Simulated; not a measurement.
# Simulated STM of Rh(310), part 2 of 3

Aim: Tersoff-Hamann images and vacuum spectra of Rh(310).

Plane-wave DFT, PBE-D3(BJ), built-in PAW (the session's first sound run).

So far, work function, upper face (eV): step 2 (relaxation) 4.74.

### 3. Images and spectra

This step: plane-wave DFT, PBE-D3(BJ), built-in PAW; Tersoff-Hamann images.

In the Tersoff-Hamann model the current follows the density of the states between the Fermi level and the bias, at the tip's place. That density is a faint tail, so the mesh is dense, empty bands are added and converged tightly, and narrow windows give the spectrum.

input.yaml

```yaml
crystal:
  lattice:
    - [3.8, 0.0, 0.0]
    - [0.0, 6.00832755, 0.0]
    - [0.0, 0.0, 25.411658576]
  atoms:
    - { symbol: Rh, position: [0.5, 0.9, 0.3344921377] }
    - { symbol: Rh, position: [0.0, 0.2, 0.358136118] }
    - { symbol: Rh, position: [0.5, 0.5, 0.3817800984] }
    - { symbol: Rh, position: [0.0, 0.8, 0.4054240787] }
    - { symbol: Rh, position: [0.5, 0.1, 0.429068059] }
    - { symbol: Rh, position: [0.0, 0.4018748708, 0.4512977796] }
    - { symbol: Rh, position: [0.5, 0.6983015997, 0.4757330036] }
    - { symbol: Rh, position: [0.0, -0.0012622515, 0.4994767101] }
    - { symbol: Rh, position: [0.5, 0.2976838195, 0.5227676926] }
    - { symbol: Rh, position: [0.0, 0.592582387, 0.5464153634] }
    - { symbol: Rh, position: [0.5, 0.8938054369, 0.5695151418] }
    - { symbol: Rh, position: [0.0, 0.1993717392, 0.5947151685] }
    - { symbol: Rh, position: [0.5, 0.4987952358, 0.61748457] }
    - { symbol: Rh, position: [0.0, 0.7989507051, 0.6381047174] }
    - { symbol: Rh, position: [0.5, 0.0955438211, 0.659763162] }
kpoints:
  mp_grid: { grid: [16, 10, 1] }
hamiltonian:
  xc: pbe
  dispersion: d3bj
scf:
  occupations: { method: fermi_dirac, width: 0.05 }
  convergence: { dr2_threshold: 1.0e-09 }
  n_extra_bands: 30
efield:
  axis: 3
  dipole_correction: true
  ramp_position: 0.97
  ramp_width: 0.06
output:
  band_densities:
    - { e_range: [-0.05, 0] }
    - { e_range: [-0.4, 0] }
    - { e_range: [-1.2, 0] }
    - { e_range: [0, 0.05] }
    - { e_range: [0, 0.4] }
    - { e_range: [0, 1.2] }
    - { e_range: [-2.0, -1.8] }
    - { e_range: [-1.8, -1.6] }
    - { e_range: [-1.6, -1.4] }
    - { e_range: [-1.4, -1.2] }
    - { e_range: [-1.2, -1.0] }
    - { e_range: [-1.0, -0.8] }
    - { e_range: [-0.8, -0.6] }
    - { e_range: [-0.6, -0.4] }
    - { e_range: [-0.4, -0.2] }
    - { e_range: [-0.2, 0.0] }
    - { e_range: [0.0, 0.2] }
    - { e_range: [0.2, 0.4] }
    - { e_range: [0.4, 0.6] }
    - { e_range: [0.6, 0.8] }
    - { e_range: [0.8, 1.0] }
    - { e_range: [1.0, 1.2] }
    - { e_range: [1.2, 1.4] }
    - { e_range: [1.4, 1.6] }
    - { e_range: [1.6, 1.8] }
    - { e_range: [1.8, 2.0] }
  band_residual_tolerance: 0.0001
  dos: { projected: true, e_range: [-5, 4] }
  write_potential: true
  write_density: true
  volumetric_format: npy
```

Command:

```sh
$ dft run input.yaml --threads 4 --pin off --max-ram 6144MiB --backend cpu --events-out ev --progress --plain --runs-dir out
```

Numbers of over 12 decimals in the logs are rounded to 6 here.

Log:

```text
[...]
Crystal: 15 atoms, lattice volume = 580.190 Å³
Basis set: ecut = 420 eV, 11333 PW (Γ)
Bands: 158, of which v1, the nominal top of the filled ones, is band 128 counted from 1 (127 counted from 0)
Symmetry: 2 space group operations
[...]
k-points: 54 of 160 (time reversal used)
[...]
SCF iter   1: F=—  HF=-96043.203524 eV  |F-HF|=—  |Δ(HF+E_count)|=         —  Δρ=6.95e-3  dr2=1.01e0  ethr=1.77e-3  p=-0.005 e·Å  D=-1.45e-3 V/Å  ΔV_dip=0.04 eV  dr2_dipole=2.09e-2  V_vac-E_F(+/−)=4.52/4.48 eV  ⟨swp⟩=8.1  Hψ=39244  notcnv=0  defer=444
[...]
SCF iter  11: F=-96043.176975 eV  HF=-96043.176975 eV  |F-HF|=1.94e-9  |Δ(HF+E_count)|=   3.59e-9  Δρ=1.86e-7  dr2=2.17e-10  ethr=1.00e-12  p=-0.007 e·Å  D=-2.23e-3 V/Å  ΔV_dip=0.06 eV  dr2_dipole=3.70e-13  V_vac-E_F(+/−)=4.75/4.69 eV  ⟨swp⟩=5.9  Hψ=20993  notcnv=0
SCF 1 converged in 11 iterations: F = -96043.176975 eV  dr2 = 2.17e-10
[...]
NSCF: frozen V_eff on 4 k-points
efield: sawtooth ramp at fractional position 0.9700 (kept from the solve that this one continues, or follows in the run), width 0.0600; the density the first Hamiltonian is built on has a dipole p = -0.007 e·Å; the dipole correction subtracts the counter field D = -2.23e-3 V/Å, which shifts the + side's vacuum level by +0.06 eV against the − side's; the planar-averaged density in the ramp window peaks in size at 2.0e-5 e/Å³
WARN: The output density's exchange-correlation potential varies sharply where the density is thin. Do not read a vacuum level from v_tot or v_xc, or from such a field of the output density. On a cell that repeats whose density bears no net charge and no dipole along the vacuum's axis use v_es (v_loc + v_h of the components); under efield.dipole_correction with no amplitude use v_es + v_field, which holds any externa [...]
SCF converged after 11 iterations
Free energy (F): -96043.176975 eV
[...]
Internal energy: -96042.974162 eV  (E = F + TS)
E sigma→0 (E₀):  -96043.075569 eV
Entropy (-TS):   -0.202813 eV (-13.521 meV/atom)
Fermi energy:    4.902439 eV
Dipole field:    D = -0.002228 V/Å  (p = -0.007145 e·Å, saw-weighted, corrected)
Work function:   Φ+ = 4.7501 eV   Φ− = 4.6934 eV
[...]
--- Band table (eV; the first three rows and the last of 54) ---
  k-point 0: bands = [... 124 lower, 4.7464, 4.9037, 4.9261, 4.9322, 4.9945, 4.9968, 5.2199, 5.2784, ... 26 higher]
  k-point 1: bands = [... 124 lower, 4.7776, 4.8136, 4.8216, 5.0126, 5.0439, 5.1113, 5.1653, 5.2229, ... 26 higher]
  k-point 2: bands = [... 124 lower, 4.8097, 4.8404, 4.9056, 4.9638, 4.9925, 5.0833, 5.1190, 5.1755, ... 26 higher]
  k-point 53: bands = [... 124 lower, 4.6678, 4.7515, 4.8237, 4.8549, 4.9039, 5.1165, 5.1225, 5.3265, ... 26 higher]
--- Band densities, each state counted as filled ---
  window                                       electrons  max residual (eV)  cut levels
  e_range: [-0.05, 0]                           1.087500             2.0e-6           0
  e_range: [-0.4, 0]                           10.200000             2.4e-6           0
  e_range: [-1.2, 0]                           30.475000             2.4e-6           0
  e_range: [0, 0.05]                            1.150000             3.8e-6           0
  e_range: [0, 0.4]                            10.587500             4.9e-5           0
  e_range: [0, 1.2]                            24.462500             5.0e-5           0
  e_range: [-2, -1.8]                           4.350000             2.2e-6           0
  e_range: [-1.8, -1.6]                         4.075000             2.1e-6           0
  e_range: [-1.6, -1.4]                         4.475000             2.3e-6           0
  e_range: [-1.4, -1.2]                         4.737500             2.2e-6           0
  e_range: [-1.2, -1]                           5.575000             2.1e-6           0
  e_range: [-1, -0.8]                           5.050000             2.3e-6           0
  e_range: [-0.8, -0.6]                         4.912500             2.3e-6           0
  e_range: [-0.6, -0.4]                         4.737500             2.3e-6           0
  e_range: [-0.4, -0.2]                         5.212500             2.3e-6           0
  e_range: [-0.2, 0]                            4.987500             2.4e-6           0
  e_range: [0, 0.2]                             5.125000             4.4e-5           0
  e_range: [0.2, 0.4]                           5.462500             4.9e-5           0
  e_range: [0.4, 0.6]                           6.212500             5.0e-5           0
  e_range: [0.6, 0.8]                           4.187500             4.3e-5           0
  e_range: [0.8, 1]                             2.062500             4.5e-5           0
  e_range: [1, 1.2]                             1.412500             4.5e-5           0
  e_range: [1.2, 1.4]                           0.850000             4.2e-5           0
  e_range: [1.4, 1.6]                           0.825000             3.9e-5           0
  e_range: [1.6, 1.8]                           0.925000             4.0e-5           0
  e_range: [1.8, 2]                             0.475000             3.6e-5           0
```

Wall time 3.9 min (4 threads of AMD EPYC 7B13 (Zen 3), shared host); peak memory 5.5 GiB; 15 min of CPU time.

Reading the cycles: dr2 is the Hartree energy of the density residual (eV), the measure of convergence; HF is the Harris–Foulkes estimate of the energy, which meets the free energy F at convergence.

Numbers from this step:

| Property | Result |
| --- | --- |
| energy at zero smearing | -96043.0756 eV |
| work function, upper face | 4.750 eV |
| work function, lower face | 4.693 eV |
| dipole along the normal | -0.007145 e·Å |
| decay constant at -0.05 V | 1.182 Å⁻¹ |
| decay constant at -0.4 V | 1.212 Å⁻¹ |
| decay constant at -1.2 V | 1.234 Å⁻¹ |
| decay constant at +0.05 V | 1.177 Å⁻¹ |
| decay constant at +0.4 V | 1.172 Å⁻¹ |
| decay constant at +1.2 V | 1.069 Å⁻¹ |
| step between the vacuum levels | 0.05662 eV |

Tip height over the top atom over a1 and a2. Constant current at the density 9.341e-06 e/Å^3, sample bias +0.05 V.

Ten even steps from '_' (2.53 Å) to '@' (3.29 Å):
```
########%%%%%%%%%%@@@@@@@@@@@@@@@@@@@@%%%%%%%%%%######
############%%%%%%%%%%%%%%%%%%%%%%%%%%%%%%%%##########
****####################%%%%%%%%####################**
******************************************************
****++++++++++++++++++++++++++++++++++++++++++++++++**
++++++++++++================================++++++++++
==============------------::::------------============
--------------::::::::............::::::::------------
::::::::::::::........____________........::::::::::::
..............____________________________............
______________________________________________________
______________________________________________________
______________............................____________
____........::::::::----------------::::::::........__
::::::::::------========================------::::::::
------========++++++++************++++++++========----
++++++++++++********################********++++++++++
**********########%%%%%%%%%%%%%%%%%%%%########********
**##########%%%%%%%%%%@@@@@@@@@@@@%%%%%%%%%%##########
########%%%%%%%%@@@@@@@@@@@@@@@@@@@@@@@@%%%%%%%%######
######%%%%%%%%@@@@@@@@@@@@@@@@@@@@@@@@@@@@%%%%%%%%####
####%%%%%%%%%%@@@@@@@@@@@@@@@@@@@@@@@@@@@@%%%%%%%%%%##
######%%%%%%%%%%@@@@@@@@@@@@@@@@@@@@@@@@%%%%%%%%%%####
```
Columns: a1 from 0 to 0.963; rows upwards: a2 from 0 to 0.978.

Tip height over the top atom over a1 and a2. Constant current at the density 8.429e-05 e/Å^3, sample bias +0.4 V.

Ten even steps from '0' (2.50 Å) to '9' (3.32 Å):
```
777778888899999999888887777
777777778888888888887777777
666666777777777777777766666
666666666666666666666666666
555555555555555555555555555
444444444443333334444444444
444433333222222222233333444
333332222111111111122223333
222221111000000000011112222
111111000000000000000011111
000000000000000000000000000
000000000011111111000000000
000001111222222222211110000
111122233333444433333222111
222333444555555555544433322
334445556666677666665554443
455556667777888877776665555
556667778888888888887776665
666777888999999999988877766
777778889999999999998887777
777788899999999999999888777
777788889999999999998888777
777778888999999999988887777
```
Columns: a1 from 0 to 0.963; rows upwards: a2 from 0 to 0.978.

Tip height over the top atom over a1 and a2. Constant current at the density 3.607e-04 e/Å^3, sample bias +1.2 V.

Ten even steps from '0' (2.54 Å) to '9' (3.31 Å):
```
777777888888999988888877777
666677777888888888877777666
666666667777777777776666666
555555566666666666666555555
444455555555555555555555444
444444443333333333334444444
333333332222222222223333333
222222221111111111112222222
111111111000000000011111111
000000000000000000000000000
000000000000000000000000000
000000000011111111000000000
000001111222222222211110000
111122223333444433332222111
222333444555555555544433322
334445556666677666665554443
555556667777888877776665555
566667778888899888887776666
666777888999999999988877766
777778889999999999998887777
777788899999999999999888777
777788889999999999998888777
777778888899999999888887777
```
Columns: a1 from 0 to 0.963; rows upwards: a2 from 0 to 0.978.

Tip height over the top atom over a1 and a2. Constant current at the density 5.860e-06 e/Å^3, sample bias -1.2 V.

Ten even steps from '_' (4.24 Å) to '@' (4.68 Å):
```
%%%%%%%%@@@@@@@@@@@@@@@@@@@@@@@@@@@@@@@@@@@@@@@@%%%%%%
%%%%%%%%%%%%%%%%@@@@@@@@@@@@@@@@@@@@@@@@%%%%%%%%%%%%%%
########%%%%%%%%%%%%%%%%%%%%%%%%%%%%%%%%%%%%%%%%######
######################################################
******************************************************
++++++++++++++++++++++++++++++++++++++++++++++++++++++
------------================================----------
::::::::::::::::::::::::::::::::::::::::::::::::::::::
......................................................
____________________................__________________
______________________________________________________
______________________________________________________
______________............................____________
..............::::::::::::::::::::::::::::............
::::::::::::--------------------------------::::::::::
--------============++++++++++++++++============------
++++++++++++++++************************++++++++++++++
**************############################************
##############%%%%%%%%%%%%%%%%%%%%%%%%%%%%############
%%%%%%%%%%%%%%%%%%@@@@@@@@@@@@@@@@@@@@%%%%%%%%%%%%%%%%
%%%%%%%%%%%%@@@@@@@@@@@@@@@@@@@@@@@@@@@@@@@@%%%%%%%%%%
%%%%%%%%@@@@@@@@@@@@@@@@@@@@@@@@@@@@@@@@@@@@@@@@%%%%%%
%%%%%%@@@@@@@@@@@@@@@@@@@@@@@@@@@@@@@@@@@@@@@@@@@@%%%%
```
Columns: a1 from 0 to 0.963; rows upwards: a2 from 0 to 0.978.

Density over a1 and a2. Constant height 4.5 Å over the top atom, sample bias -0.4 V.

Values in units of 1e-6 e/Å³, 12 rows by 16 columns, each cell a mean:
```
3.8 3.8 3.9 4.0 4.1 4.2 4.2 4.3 4.3 4.3 4.2 4.1 4.0 3.9 3.8 3.8
3.3 3.3 3.3 3.4 3.4 3.5 3.5 3.6 3.6 3.6 3.5 3.5 3.4 3.4 3.3 3.3
2.6 2.6 2.7 2.7 2.7 2.7 2.7 2.7 2.7 2.7 2.7 2.7 2.7 2.7 2.6 2.6
2.0 2.0 2.0 2.0 2.0 2.0 2.0 2.0 2.0 2.0 2.0 2.0 2.0 2.0 2.0 2.0
1.6 1.6 1.6 1.6 1.6 1.6 1.6 1.6 1.6 1.6 1.6 1.6 1.6 1.6 1.6 1.6
1.4 1.4 1.4 1.4 1.5 1.5 1.5 1.5 1.5 1.5 1.5 1.5 1.4 1.4 1.4 1.4
1.5 1.5 1.5 1.6 1.6 1.7 1.7 1.7 1.7 1.7 1.7 1.6 1.6 1.6 1.5 1.5
1.9 1.9 1.9 2.0 2.1 2.2 2.2 2.3 2.3 2.2 2.2 2.1 2.1 2.0 1.9 1.9
2.5 2.5 2.6 2.7 2.8 2.9 3.0 3.0 3.0 3.0 2.9 2.9 2.7 2.6 2.6 2.5
3.2 3.2 3.3 3.4 3.6 3.7 3.8 3.9 3.9 3.8 3.8 3.6 3.5 3.4 3.3 3.2
3.7 3.8 3.9 4.0 4.1 4.3 4.4 4.5 4.5 4.4 4.3 4.2 4.1 3.9 3.8 3.7
3.9 4.0 4.0 4.2 4.3 4.4 4.5 4.6 4.6 4.6 4.5 4.4 4.2 4.1 4.0 3.9
```
Columns: a1 from 0 to 0.963; rows upwards: a2 from 0 to 0.978.

The local density of states 4 A over the top atom by energy, zero at the Fermi level; values in e/(Å³ eV):

```
energy (eV)  mean over the cell  over Rh (atom 15)
      -1.90              2.0e-6             3.2e-6
      -1.70              2.5e-6             4.0e-6
      -1.50              4.1e-6             5.0e-6
      -1.30              5.4e-6             7.4e-6
      -1.10              8.7e-6             1.2e-5
      -0.90              1.0e-5             1.6e-5
      -0.70              1.5e-5             2.3e-5
      -0.50              2.0e-5             3.5e-5
      -0.30              2.4e-5             4.3e-5
      -0.10              2.3e-5             4.0e-5
      -0.03              2.2e-5             3.7e-5
       0.03              1.8e-5             3.1e-5
       0.10              2.1e-5             3.5e-5
       0.30              2.0e-5             3.9e-5
       0.50              3.0e-5             5.9e-5
       0.70              5.0e-5             8.1e-5
       0.90              5.1e-5             7.9e-5
       1.10              4.5e-5             6.9e-5
       1.30              5.5e-5             8.7e-5
       1.50              5.4e-5             9.4e-5
       1.70              5.9e-5             1.0e-4
       1.90              4.0e-5             6.7e-5
```

States from -0.05 to 0 eV. The planar mean of the window's density by height over the top atom:

```
height over the top atom (Å)  planar mean of the window's density (e/Å³)
                        1.50                                      3.6e-4
                        1.75                                      2.0e-4
                        2.00                                      1.1e-4
                        2.25                                      6.4e-5
                        2.50                                      3.6e-5
                        2.75                                      2.0e-5
                        3.00                                      1.1e-5
                        3.25                                      6.4e-6
                        3.50                                      3.5e-6
                        3.75                                      2.0e-6
                        4.00                                      1.1e-6
                        4.25                                      6.0e-7
                        4.50                                      3.3e-7
                        4.75                                      1.8e-7
                        5.00                                      1.0e-7
                        5.25                                      5.5e-8
                        5.50                                      3.0e-8
                        5.75                                      1.7e-8
                        6.00                                      9.2e-9
                        6.25                                      5.1e-9
                        6.50                                      2.8e-9
                        6.75                                      1.6e-9
                        7.00                                     8.7e-10
```

Projected DOS per atom over height of the atomic layer and energy from the Fermi level. Layers: Rh Rh Rh Rh Rh Rh Rh Rh Rh Rh Rh Rh Rh Rh Rh from below.

Values in states/eV, 22 rows by 15 columns, each cell a mean:
```
0.20 0.17 0.19 0.18 0.17 0.17 0.18 0.21 0.18 0.18 0.17 0.18 0.19 0.17 0.19
0.24 0.19 0.22 0.21 0.18 0.16 0.18 0.22 0.18 0.17 0.18 0.20 0.22 0.18 0.24
0.28 0.28 0.18 0.25 0.21 0.23 0.18 0.28 0.18 0.24 0.21 0.25 0.18 0.28 0.27
0.26 0.20 0.20 0.24 0.20 0.20 0.19 0.21 0.18 0.20 0.20 0.24 0.19 0.20 0.25
0.28 0.24 0.25 0.22 0.22 0.20 0.20 0.19 0.20 0.21 0.22 0.22 0.25 0.24 0.27
0.33 0.25 0.26 0.19 0.21 0.18 0.23 0.18 0.23 0.19 0.21 0.18 0.26 0.25 0.32
0.32 0.28 0.24 0.26 0.25 0.21 0.22 0.17 0.22 0.21 0.25 0.28 0.27 0.30 0.33
0.83 0.92 0.86 0.77 0.82 0.67 0.78 0.71 0.79 0.69 0.87 0.82 0.89 0.97 0.91
1.75 1.71 1.84 1.80 1.94 2.07 2.05 2.07 2.03 2.08 1.97 1.76 1.81 1.73 1.76
2.26 1.96 1.72 1.75 1.52 1.60 1.27 1.39 1.26 1.54 1.40 1.68 1.64 1.78 2.08
2.80 2.25 1.79 1.59 1.35 1.20 1.10 1.10 1.07 1.24 1.36 1.57 1.81 2.10 2.53
2.61 2.01 1.61 1.43 1.25 1.17 1.28 1.30 1.35 1.19 1.32 1.47 1.64 1.91 2.40
2.66 2.18 1.97 1.36 1.25 1.32 1.54 1.68 1.62 1.32 1.24 1.34 1.91 2.13 2.32
2.23 1.80 1.67 1.19 1.30 1.08 1.11 1.15 1.17 1.11 1.25 1.16 1.73 1.84 2.02
2.15 1.78 1.82 1.27 1.31 1.17 1.24 0.92 1.24 1.15 1.23 1.22 1.93 1.75 1.88
2.13 2.07 2.07 1.48 1.45 1.58 1.61 1.60 1.57 1.57 1.30 1.38 1.98 1.96 1.96
2.00 1.87 2.00 1.77 1.73 2.03 2.24 2.58 2.24 2.00 1.70 1.65 2.02 1.79 2.00
1.41 1.45 1.37 1.76 1.21 1.34 1.41 1.56 1.50 1.33 1.29 1.65 1.36 1.25 1.64
1.15 1.73 1.61 1.79 1.41 1.49 1.39 1.26 1.37 1.55 1.27 1.86 1.54 1.60 1.44
0.68 1.24 1.33 1.38 1.26 1.13 1.10 1.11 1.13 1.22 1.16 1.41 1.23 1.33 0.95
0.57 1.16 1.29 1.64 1.86 1.40 1.02 1.06 1.03 1.28 1.74 1.58 1.24 1.29 0.76
0.42 0.92 1.32 1.90 2.13 1.99 1.59 1.42 1.53 1.85 2.21 2.02 1.37 1.24 0.67
```
Columns: height of the atomic layer (Å) from 8.5 to 16.8 (not evenly spaced); rows upwards: energy from the Fermi level (eV) from -4.97 to 3.92.

Band density in the cb plane at fractional x = 0.500, with atoms of Rh within 0.2 Å of it.

Ten steps, logarithmic in the rise over the least value, from '0' (0.000 Å⁻³) to '9' (0.064 Å⁻³), each cell a mean:
```
00124688974124532100026677522455532100000000
00124689985111112221136887631123321000000000
00013578874100124543225776521011110000000000
00012456642000246765323553211011100000000000
00001233212221246776311222222211000000000000
00000111235653136776300012466432100000000000
00000012357885214554100024678742100000000000
00000013578996201221000025899753100000000000
00000013589875200012332025898642100000000000
00000012467753100025664214676422110000000000
00000011234432210136776411343111211000000000
00000001111223442136676421111333321100000000
00000111000245774224565310014676642100000000
00001222101367875212343210025888753100000000
00012344321257876300121122126998753100000000
00123567752147755200013465315778742100000000
```
Columns run along c (16.0 Å, from fractional 0.23 to 0.86 of the cell), rows up along b (6.0 Å). Atoms in or near the plane, at fractional coordinates: Rh at (0.33, 0.90), Rh at (0.38, 0.50), Rh at (0.43, 0.10), Rh at (0.48, 0.70), Rh at (0.52, 0.30), Rh at (0.57, 0.89), Rh at (0.62, 0.50), Rh at (0.66, 0.10).

[end of part 2 of 3]

[Logs are printed without paths, hosts, clocks, repeated set-up lines and the standing remarks that a program may print on its own settings, such as how far it seeks lower states.]

[Hosts, paths, dates, database ids (printed as entryN), source tags and the programs' standing remarks are cut or masked in the printed files.]
